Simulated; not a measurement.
# A CdBr2/CdCl2 heterostructure: alignment and tunnelling, part 2 of 4

Wanted: offsets, T(E) and decay with thickness for CdBr2/CdCl2. The lead is CdBr2 1T layers and the layer set into it CdCl2 1T layers, on a common net of side 3.86 Å (-3.5 % and +0.0 % against typed lattice constants near PBE's). Layer spacings come from each crystal relaxed along the normal on that net, and the joins take the mean spacing. The first steps treat the bulk crystals alone.

PBE+D3(BJ) DFT, plane waves, PAW files (the session's first sound run).

So far. Step 3 (Band edges, strain 0, crystal CdCl2 1T layers): The searched edges give 3.54 eV, as on the mesh.

The structure was built from a prototype and need not be the compound's stable phase.

**4. Relaxing along the normal, strain -0.035, crystal CdBr2 1T layers**

This step: PBE+D3(BJ) DFT, plane waves, PAW files.

System of this step: CdBr2. The structure is trigonal, space group P-3m1 (No. 164). The conventional cell has a = 3.860 Å, b = 3.860 Å, c = 6.270 Å, α = 90.00°, β = 90.00°, γ = 120.00°. Nearest to Br lie 3 Cd at 2.71 Å. Nearest to Cd lie 6 Br at 2.71 Å. Farther neighbours and most contacts between anions are not listed.

The crystal is held to the common net and relaxed along the normal.

Input file input.yaml:

```yaml
crystal:
  lattice:
    - [3.86, 0.0, 0.0]
    - [-1.93, 3.3428580586, 0.0]
    - [0.0, 0.0, 6.27]
  atoms:
    - { symbol: Br, position: [0.3333333333, 0.6666666667, 0.0] }
    - { symbol: Cd, position: [0.0, 0.0, 0.2472089314] }
    - { symbol: Br, position: [0.6666666667, 0.3333333333, 0.4944178628] }
kpoints:
  mp_grid: { grid: [8, 8, 4] }
scf:
  occupations: { method: fixed }
  max_iter: 120
hamiltonian:
  xc: pbe
  dispersion: d3bj
output: {}
relax:
  f_tol: 0.01
  max_steps: 40
  cell: { fix: [a, b, angles] }
```

Launch:

```bash
> dft run input.yaml --threads 4 --pin off --max-ram 10240MiB --backend cpu --events-out ev --progress --plain --runs-dir out
```

Numbers of over 12 decimals in the logs are rounded to 6 here.

The program printed:

```text
[...]
Crystal: 3 atoms, lattice volume = 80.905 Å³
Basis set: ecut = 420 eV, 1581 PW (Γ), exchange–correlation on 54×54×90 points (8 copies of the dense FFT grid, shifted against one another)
Bands: 21, of which v1, the nominal top of the filled ones, is band 17 counted from 1 (16 counted from 0)
Symmetry: 12 space group operations
[...]
k-points: 35 of 256
[...]
SCF iter   1: F=—  HF=-13824.151986 eV  |F-HF|=—  |Δ(HF+E_count)|=         —  Δρ=4.74e-4  dr2=1.29e-4  ethr=1.77e-3  ⟨swp⟩=5.3  Hψ=2994  notcnv=0  defer=69
[...]
SCF iter   6: F=-13824.152828 eV  HF=-13824.152828 eV  |F-HF|=1.66e-8  |Δ(HF+E_count)|=   1.90e-7  Δρ=2.30e-6  dr2=7.35e-9  ethr=2.94e-10  ⟨swp⟩=5.0  Hψ=2689  notcnv=0
SCF 1 converged in 6 iterations: F = -13824.152828 eV  dr2 = 7.35e-9
[...]
relax step   1: F+E_penalty+E_count = -13824.15282832 eV  Δ(F+E_penalty+E_count) = +0.000e0 eV  max|allowed force component| = 6.030e-1 eV/Å  Δτ_max = 0.0000 Å  P = +4.421 GPa  Ω = 80.905 Å³  fix = [a, b, alpha, beta, gamma]  reactions: a +4.761, b +4.761 GPa  (6 SCF iters, dr2 threshold 1.00e-7 eV, accepted)
Crystal: 3 atoms, lattice volume = 81.257 Å³
Basis set: ecut = 420 eV, 1617 PW (Γ), exchange–correlation on 54×54×90 points (8 copies of the dense FFT grid, shifted against one another)
[...]
SCF iter   1: F=—  HF=-13824.123510 eV  |F-HF|=—  |Δ(HF+E_count)|=         —  Δρ=6.24e-3  dr2=6.93e-2  ethr=1.66e-4  ⟨swp⟩=1.6  Hψ=3494  notcnv=0  defer=31
[...]
eigensolver tolerance schedule calibrated: the retry pair's looser diagonalisation under-reported the residual by θ = 0.18 (0.15/decade); ethr = c·dr2/N_el runs at the constant in force after the calibration composes with the one it found (an armed cap, an earlier calibration), c = 4.7e-2
[...]
SCF iter   2: F=—  HF=-13824.108752 eV  |F-HF|=—  |Δ(HF+E_count)|=   1.48e-2  Δρ=3.13e-3  dr2=1.35e-2  ethr=9.67e-5  ⟨swp⟩=2.0  Hψ=973  notcnv=0  defer=35
[...]
SCF iter   7: F=-13824.106059 eV  HF=-13824.106058 eV  |F-HF|=3.77e-8  |Δ(HF+E_count)|=   6.39e-7  Δρ=3.75e-6  dr2=1.74e-8  ethr=4.19e-10  ⟨swp⟩=5.0  Hψ=2585  notcnv=0
SCF 2 converged in 7 iterations: F = -13824.106059 eV  dr2 = 1.74e-8
relax step   2: F+E_penalty+E_count = -13824.10605852 eV  Δ(F+E_penalty+E_count) = +4.677e-2 eV  max|allowed force component| = 7.942e-1 eV/Å  Δτ_max = 0.1980 Å  P = -0.573 GPa  Ω = 81.257 Å³  energy of the carried Pulay correction = -6.660e-5 eV  fix = [a, b, alpha, beta, gamma]  (7 SCF iters, dr2 threshold 3.00e-7 eV, rejected (line search))
Crystal: 3 atoms, lattice volume = 82.447 Å³
Basis set: ecut = 420 eV, 1629 PW (Γ), exchange–correlation on 54×54×90 points (8 copies of the dense FFT grid, shifted against one another)
[...]
SCF iter   9: F=-13824.207382 eV  HF=-13824.207382 eV  |F-HF|=4.00e-11  |Δ(HF+E_count)|=   1.62e-9  Δρ=1.28e-7  dr2=1.77e-11  ethr=1.00e-12  ⟨swp⟩=5.9  Hψ=4302  notcnv=0
SCF 3 converged in 9 iterations: F = -13824.207382 eV  dr2 = 1.77e-11
relax step   3: F+E_penalty+E_count = -13824.20738223 eV  Δ(F+E_penalty+E_count) = -5.455e-2 eV  max|allowed force component| = 4.313e-2 eV/Å  Δτ_max = 0.0663 Å  P = +1.549 GPa  Ω = 82.447 Å³  energy of the carried Pulay correction = -2.877e-4 eV  fix = [a, b, alpha, beta, gamma]  reactions: a +2.262, b +2.262 GPa  (9 SCF iters, accepted)
[...]
relax step   4: F+E_penalty+E_count = -13824.20845848 eV  Δ(F+E_penalty+E_count) = -1.076e-3 eV  max|allowed force component| = 8.769e-3 eV/Å  Δτ_max = 0.0147 Å  P = +1.543 GPa  Ω = 83.082 Å³  energy of the carried Pulay correction = -4.035e-4 eV  fix = [a, b, alpha, beta, gamma]  reactions: a +2.268, b +2.268 GPa  (5 SCF iters, dr2 threshold 1.16e-7 eV, accepted)
[...]
relax step   5: F+E_penalty+E_count = -13824.20858848 eV  Δ(F+E_penalty+E_count) = -1.300e-4 eV  max|allowed force component| = 3.198e-4 eV/Å  Δτ_max = 0.0077 Å  P = +1.498 GPa  Ω = 83.497 Å³  energy of the carried Pulay correction = -4.782e-4 eV  fix = [a, b, alpha, beta, gamma]  reactions: a +2.238, b +2.238 GPa  (6 SCF iters, dr2 threshold 2.05e-8 eV, accepted)
[...]
SCF iter   5: F=-13824.209008 eV  HF=-13824.209008 eV  |F-HF|=1.64e-11  |Δ(HF+E_count)|=  1.80e-10  Δρ=1.38e-7  dr2=1.36e-11  ethr=1.00e-12  ⟨swp⟩=7.0  Hψ=3873  notcnv=0
SCF 6 converged in 5 iterations: F = -13824.209008 eV  dr2 = 1.36e-11
relax step   6: F+E_penalty+E_count = -13824.20900790 eV  Δ(F+E_penalty+E_count) = -4.194e-4 eV  max|allowed force component| = 2.732e-4 eV/Å  Δτ_max = 0.0000 Å  P = +1.493 GPa  Ω = 83.497 Å³  fix = [a, b, alpha, beta, gamma]  reactions: a +2.235, b +2.235 GPa  stress off target by 9.36e-3 GPa on what of the cell is left free  SCF on the basis re-selected at this cell (its energy is not comparable with the rows above)  (5 SCF iters)
basis re-selected at this cell: Δ(F+E_penalty+E_count) = -4.194e-4 eV, ΔP = -0.005 GPa vs the last step (what re-selecting the basis moved, of the pressure what is left beyond the Pulay correction that the steps carried, after the strain that the cell walked since its last selection, with what the two solves' SCF thresholds leave and, on support functions, any second-order correction that the steps lacked; it is no m [...]
SCF converged after 5 iterations
Free energy (F): -13824.209008 eV
[...]
Internal energy: -13824.209008 eV  (E = F + TS)
E sigma→0 (E₀):  -13824.209008 eV
Fermi energy:    4.787054 eV
[...]
--- Forces (eV/Å), atoms counted from 1 ---
  atom   1  Br    -0.00000000    -0.00000000    -0.00027316
  atom   2  Cd     0.00000000    -0.00000000     0.00000000
  atom   3  Br    -0.00000000     0.00000000     0.00027316
  max |Σ_I F_I| component: 3.70e-17 eV/Å
--- Stress (GPa, compression-positive) ---
        2.234984      -0.000000      -0.000000
        0.000000       2.234984       0.000000
       -0.000000       0.000000       0.009358
  P = ⅓ Tr σ = 1.4931 GPa (14.931 kbar)
--- Relaxed structure (5 steps of the walk, 4 accepted, 1 SCFs on fresh bases) ---
[...]
cell:  # Å, volume = 83.4966 Å³
    - [3.860000, 0, 0]
    - [-1.930000, 3.342858, 0]
    - [0, 0, 6.470885]
  atoms:
    - { symbol: Br, position: [0.333333, 0.666667, -0.00700323] }
    - { symbol: Cd, position: [0, 0, 0.247209] }
    - { symbol: Br, position: [0.666667, 0.333333, 0.501421] }
```

Elapsed: 2.9 s, on 4 threads of AMD EPYC 9R14 (Zen 4), shared host; peak memory 0.48 GiB; 9.8 s of CPU time.

The steps of the relaxation:

| step | energy less that of the first step (eV) | largest force component (eV/Å) | pressure (GPa) | volume (Å³) |
| --- | --- | --- | --- | --- |
| 1 | 0.0000 | 0.6030 | 4.42 | 80.90 |
| 2 | 0.0468 | 0.7942 | -0.57 | 81.26 |
| 3 | -0.0546 | 0.0431 | 1.55 | 82.45 |
| 4 | -0.0556 | 0.0088 | 1.54 | 83.08 |
| 5 | -0.0558 | 0.0003 | 1.50 | 83.50 |
| 6* | -0.0562 | 0.0003 | 1.49 | 83.50 |

Relaxation steps marked * repeat the geometry before them on a plane-wave basis chosen anew for their cell, so energy and pressure can jump there. Relaxation step 2 was tried and not accepted.

The run keeps the 12 symmetry operations that it works with, so distortions that break them were not tested.

| conventional cell, symmetrised | before | after | change |
| --- | --- | --- | --- |
| a (Å) | 3.860 | 3.860 | -0.0 % |
| b (Å) | 3.860 | 3.860 | -0.0 % |
| c (Å) | 6.270 | 6.471 | +3.2 % |
| volume (Å³/atom) | 26.97 | 27.83 | +3.2 % |

The atoms that moved most (Å, as changes of fractional coordinates times the final cell):

| atom | dx | dy | dz | length |
| --- | --- | --- | --- | --- |
| Br1 | 0.000 | 0.000 | -0.045 | 0.045 |
| Br3 | 0.000 | 0.000 | 0.045 | 0.045 |

Final coordinates:

```cif
data_structure
_symmetry_space_group_name_H-M 'P 1'
_symmetry_Int_Tables_number 1
_cell_length_a 3.8600
_cell_length_b 3.8600
_cell_length_c 6.4709
_cell_angle_alpha 90.000
_cell_angle_beta 90.000
_cell_angle_gamma 120.000
_cell_volume 83.50
loop_
_atom_site_label
_atom_site_type_symbol
_atom_site_fract_x
_atom_site_fract_y
_atom_site_fract_z
_atom_site_occupancy
Br1 Br 0.33333 0.66667 0.99300 1
Cd2 Cd 0.00000 0.00000 0.24721 1
Br3 Br 0.66667 0.33333 0.50142 1
```

Numbers from this step:

* free energy: -13824.2090 eV
* Fermi energy: 4.787 eV
* pressure: 1.493 GPa

The relaxation ends with a largest force component of 2.7e-4 eV/Å.

**5. Band edges, strain -0.035, crystal CdBr2 1T layers**

This step: PBE DFT, plane waves, PAW files.

The band edges of the next crystal.

Input file input.yaml:

```yaml
crystal:
  lattice:
    - [3.86, 0.0, 0.0]
    - [-1.93, 3.3428580586, 0.0]
    - [0.0, 0.0, 6.470884796]
  atoms:
    - { symbol: Br, position: [0.3333333333, 0.6666666667, -0.0070032309] }
    - { symbol: Cd, position: [0.0, 0.0, 0.2472089314] }
    - { symbol: Br, position: [0.6666666667, 0.3333333333, 0.5014210937] }
kpoints:
  mp_grid: { grid: [8, 8, 4] }
  band_path: { path: [VBM, CBM], npoints: 24 }
scf:
  occupations: { method: fixed }
  max_iter: 120
hamiltonian:
  xc: pbe
output:
  eigenvalues: true
checkpoint:
  write: CdBr2.run
  compress: false
  write_wavefunctions: false
```

The program printed:

```text
[...]
Crystal: 3 atoms, lattice volume = 83.497 Å³
Basis set: ecut = 420 eV, 1641 PW (Γ)
Bands: 21, of which v1, the nominal top of the filled ones, is band 17 counted from 1 (16 counted from 0)
Symmetry: 12 space group operations
[...]
k-points: 35 of 256
[...]
SCF iter   1: F=—  HF=-13823.343927 eV  |F-HF|=—  |Δ(HF+E_count)|=         —  Δρ=4.81e-4  dr2=2.12e-4  ethr=1.77e-3  ⟨swp⟩=5.2  Hψ=2984  notcnv=0  defer=70
[...]
SCF iter   6: F=-13823.344895 eV  HF=-13823.344895 eV  |F-HF|=9.62e-9  |Δ(HF+E_count)|=   1.49e-7  Δρ=1.97e-6  dr2=4.40e-9  ethr=2.83e-10  ⟨swp⟩=5.4  Hψ=3183  notcnv=0
SCF 1 converged in 6 iterations: F = -13823.344895 eV  dr2 = 4.40e-9
[...]
SCF converged after 6 iterations
Free energy (F): -13823.344895 eV
[...]
Internal energy: -13823.344895 eV  (E = F + TS)
E sigma→0 (E₀):  -13823.344895 eV
Fermi energy:    4.787057 eV
[...]
--- Band table (eV; the first three rows and the last of 35) ---
  k-point 0: bands = [... 13 lower, 4.3546, 4.3546, 4.6623, 4.6623, 7.6027, 10.3002, 13.2827, 13.2827]
  k-point 1: bands = [... 13 lower, 4.2938, 4.2938, 4.7322, 4.7322, 8.2523, 10.2817, 13.1917, 13.1917]
  k-point 2: bands = [... 13 lower, 4.2482, 4.2482, 4.7871, 4.7871, 8.9186, 10.1772, 13.1071, 13.1071]
  k-point 34: bands = [... 13 lower, 2.3499, 2.6313, 4.3142, 4.4058, 9.1475, 11.1212, 11.5917, 13.5922]
```

Wall time 1.7 s (4 threads); peak memory 0.43 GiB; 5.8 s of CPU time.

Numbers from this step:

```
free energy         : -13823.3449 eV
gap on the k-mesh   : 2.816 eV
gap on path         : 2.816 eV, by band count; negative where bands overlap
edge places on path : 0, 0.4855 1/A along the path
```

Electronic bands along the path, in eV, zero at the Fermi level (highest filled level under fixed occupations); v1 is the highest filled band, c1 the lowest empty one:

| point | v4 | v3 | v2 | v1 | c1 | c2 |
| --- | --- | --- | --- | --- | --- | --- |
| VBM | -0.54 | -0.54 | 0.00 | 0.00 | 4.13 | 5.39 |
| halfway | -0.49 | -0.49 | -0.05 | -0.05 | 3.47 | 5.49 |
| CBM | -0.43 | -0.43 | -0.12 | -0.12 | 2.82 | 5.51 |

The searched edges give 2.82 eV, as on the mesh.

**6. T(E) of the stack, stack CdBr2 12 / CdCl2 3, barrier thickness 5.95 Å**

This step: PBE DFT, plane waves, PAW files; ballistic transmission by layer matching, the first crystal as both leads.

System of this step: CdBr2 (12) / CdCl2 (3). The cell holds 15 atoms: 8 Br, 5 Cd and 2 Cl. Its edges and angles: a = 3.860 Å, b = 3.860 Å, c = 31.723 Å, α = 90.0°, β = 90.0°, γ = 120.0°. Regions: 0: CdBr2, 12 atoms (8 Br and 4 Cd); 1: CdCl2, 3 atoms (2 Cl and 1 Cd). The structure's axis is c.

The layer is set into the first crystal, whose middle serves as both leads. T(E) is solved over a window about the lead's gap, at the wavevectors (0, 0).

Input file input.yaml:

```yaml
crystal:
  lattice:
    - [3.86, 0.0, 0.0]
    - [-1.93, 3.3428580586, 0.0]
    - [0.0, 0.0, 31.7227855402]
  atoms:
    - { symbol: Br, position: [0.3333333333, 0.6666666667, 0.0] }
    - { symbol: Cd, position: [0.0, 0.0, 0.0518547658] }
    - { symbol: Br, position: [0.6666666667, 0.3333333333, 0.1037095317] }
    - { symbol: Br, position: [0.3333333333, 0.6666666667, 0.2039822382] }
    - { symbol: Cd, position: [0.0, 0.0, 0.255837004] }
    - { symbol: Br, position: [0.6666666667, 0.3333333333, 0.3076917699] }
    - { symbol: Br, position: [0.3333333333, 0.6666666667, 0.4079644764] }
    - { symbol: Cd, position: [0.0, 0.0, 0.4598192422] }
    - { symbol: Br, position: [0.6666666667, 0.3333333333, 0.5116740081] }
    - { symbol: Br, position: [0.3333333333, 0.6666666667, 0.6119467146] }
    - { symbol: Cd, position: [0.0, 0.0, 0.6638014804] }
    - { symbol: Br, position: [0.6666666667, 0.3333333333, 0.7156562462] }
    - { symbol: Cl, position: [0.3333333333, 0.6666666667, 0.8124263652] }
    - { symbol: Cd, position: [0.0, 0.0, 0.8578281231] }
    - { symbol: Cl, position: [0.6666666667, 0.3333333333, 0.903229881] }
kpoints:
  mp_grid: { grid: [8, 8, 1] }
scf:
  occupations: { method: fixed }
  max_iter: 120
hamiltonian:
  xc: pbe
output:
  eigenvalues: true
  transmission:
    leads: [[4, 7]]
    kpoints: [[0.0, 0.0]]
    e_range: [-1.5, 4.8]
    de: 0.08
  write_potential: true
  write_density: true
  volumetric_format: npy
```

The program printed:

```text
[...]
Crystal: 15 atoms, lattice volume = 409.333 Å³
Basis set: ecut = 420 eV, 8063 PW (Γ)
Bands: 102, of which v1, the nominal top of the filled ones, is band 85 counted from 1 (84 counted from 0)
Symmetry: 12 space group operations
[...]
k-points: 10 of 64
[...]
SCF iter   1: F=—  HF=-65710.100438 eV  |F-HF|=—  |Δ(HF+E_count)|=         —  Δρ=5.38e-4  dr2=2.24e-3  ethr=1.77e-3  ⟨swp⟩=5.5  Hψ=3447  notcnv=0  defer=134
[...]
SCF iter   7: F=-65710.103405 eV  HF=-65710.103405 eV  |F-HF|=3.16e-9  |Δ(HF+E_count)|=   1.28e-8  Δρ=1.38e-6  dr2=9.53e-9  ethr=5.88e-11  ⟨swp⟩=17.4  Hψ=5142  notcnv=0
SCF 1 converged in 7 iterations: F = -65710.103405 eV  dr2 = 9.53e-9
[...]
transmission: 12 of 55 steps passed
transmission: 17 of 55 steps passed
[...]
transmission: 55 of 55 steps passed
SCF converged after 7 iterations
Free energy (F): -65710.103405 eV
[...]
Internal energy: -65710.103405 eV  (E = F + TS)
E sigma→0 (E₀):  -65710.103405 eV
Fermi energy:    4.765356 eV
[...]
--- Band table (eV; the first three rows and the last of 10) ---
  k-point 0: bands = [... 81 lower, 4.7389, 4.7389, 4.7654, 4.7654, 7.4938, 7.8956, 8.0352, 8.6137, ... 13 higher]
  k-point 1: bands = [... 81 lower, 4.6084, 4.6528, 4.7001, 4.7338, 8.0273, 8.3577, 8.5033, 8.8417, ... 13 higher]
  k-point 2: bands = [... 81 lower, 4.4950, 4.5525, 4.6189, 4.6637, 8.5950, 8.7739, 8.9069, 9.0485, ... 13 higher]
  k-point 9: bands = [... 81 lower, 4.1448, 4.1921, 4.3037, 4.3604, 8.7068, 8.8385, 8.9042, 9.0930, ... 13 higher]
--- Transmission ---
  basis      : 121 plane waves across, 55 finite elements along
  points     : 1, as listed
  energies   : 79 from -1.500000 to 4.740000 eV about the Fermi level, 0.080000 eV apart; the leads are filled to 1.364212 eV, and channels, transmission and decay are at 1.380000 eV
  crystal 0  : Br2Cd1, at the sites [4, 7], period 6.4709 Å, over 25.88 Å; its Hamiltonian steps by up to 7.2 meV
    offset         : up to 0.0000 Å between an atom of the period and one for which it stands
    channels       : 0.000000e0 a spin
    conductance    : none, the energies end too early or step too widely for 300 K: set another output.transmission.e_range or a lower de, or, where they end at an eighth of basis.ecutwfc, a higher one
    slowest decay  : 0.2315 /Å at (0.0000, 0.0000)
  junction   : crystal 0 to crystal 0, 11.35 to 36.60 Å
    transmission   : 0.000000e0 a spin
[...]
```

The job ended after 8.9 s (4 threads; peak memory 1.2 GiB).

Numbers from this step:

```yaml
free_energy: -65710.1034 eV
fermi_energy: 4.765 eV
gap_on_the_k_mesh: 2.728 eV
potential_step_in_the_lower_lead: 7.2 meV
slowest_decay_in_the_lead_at_its_filling_level: 0.2315 Å⁻¹
```

One spin. Transmission, mean over the listed wavevectors against energy, zero at the highest filled level on the SCF mesh:

energy (eV), transmission, mean over the listed wavevectors and a bar:
```
    -1.50      0.561 ########################
    -1.34      0.579 #########################
    -1.18      0.565 #########################
    -1.02      0.526 #######################
    -0.86      0.454 ####################
    -0.62      0.210 #########
    -0.46      0.008 
    -0.30      0.000 
    -0.14      0.000 
     0.02      0.000 
     0.18      0.000 
     0.34      0.000 
     0.50      0.000 
     0.66      0.000 
     0.90      0.000 
     1.06      0.000 
     1.22      0.000 
     1.38      0.000 
     1.54      0.000 
     1.70      0.000 
     1.86      0.000 
     2.02      0.000 
     2.18      0.000 
     2.34      0.000 
     2.58      0.000 
     2.74      0.000 
     2.90      0.435 ###################
     3.06      0.643 ############################
     3.22      0.688 ##############################
     3.30      0.691 ##############################
     3.38      0.686 ##############################
     3.54      0.658 #############################
     3.70      0.601 ##########################
     3.86      0.501 ######################
     4.10      0.134 ######
     4.26      0.000 
     4.42      0.000 
     4.58      0.000 
     4.74      0.000
```

Lower lead, k parallel (0, 0); values up to 1.5 1/Å, a degenerate pair printed once or twice; energies at which all values exceed this have no row. The Im kz of the slowest decaying states by energy, zero at the highest filled level on the SCF mesh:

| energy (eV) | decay 1 (Å⁻¹) | decay 2 (Å⁻¹) | decay 3 (Å⁻¹) | decay 4 (Å⁻¹) |
| --- | --- | --- | --- | --- |
| -1.500 | 0.805 | 1.30 | 1.49 | - |
| -1.020 | 0.622 | 1.27 | 1.50 | - |
| -0.460 | 0.0689 | 1.22 | 1.49 | - |
| 0.020 | 0.0981 | 0.177 | 1.18 | 1.47 |
| 0.500 | 0.218 | 0.537 | 1.13 | 1.46 |
| 0.980 | 0.233 | 0.664 | 1.09 | 1.44 |
| 1.460 | 0.230 | 0.733 | 1.04 | 1.43 |
| 2.020 | 0.201 | 0.779 | 0.982 | 1.41 |
| 2.500 | 0.140 | 0.801 | 0.929 | 1.40 |
| 2.980 | 0.811 | 0.873 | 1.35 | 1.38 |
| 3.460 | 0.810 | 0.812 | 1.28 | 1.37 |
| 4.020 | 0.729 | 0.805 | 1.21 | 1.36 |
| 4.500 | 0.138 | 0.645 | 0.792 | 1.16 |

At the listed wavevectors the lead's channels close after -0.06 eV and open again at +2.90 eV (grid energies). At +3.10 eV, 0.2 eV over the upper of these grid energies, the mean transmission is 0.66, and at -0.26 eV it is 0. In the worse lead the potential repeats within 7.2 meV, which the program lets pass.

(Part 2 of 4 ends here.)

[Logs are printed without paths, hosts, clocks, repeated set-up lines and the standing remarks that a program may print on its own settings, such as how far it seeks lower states.]

[Hosts, paths, dates, database ids (printed as entryN), source tags and the programs' standing remarks are cut or masked in the printed files.]
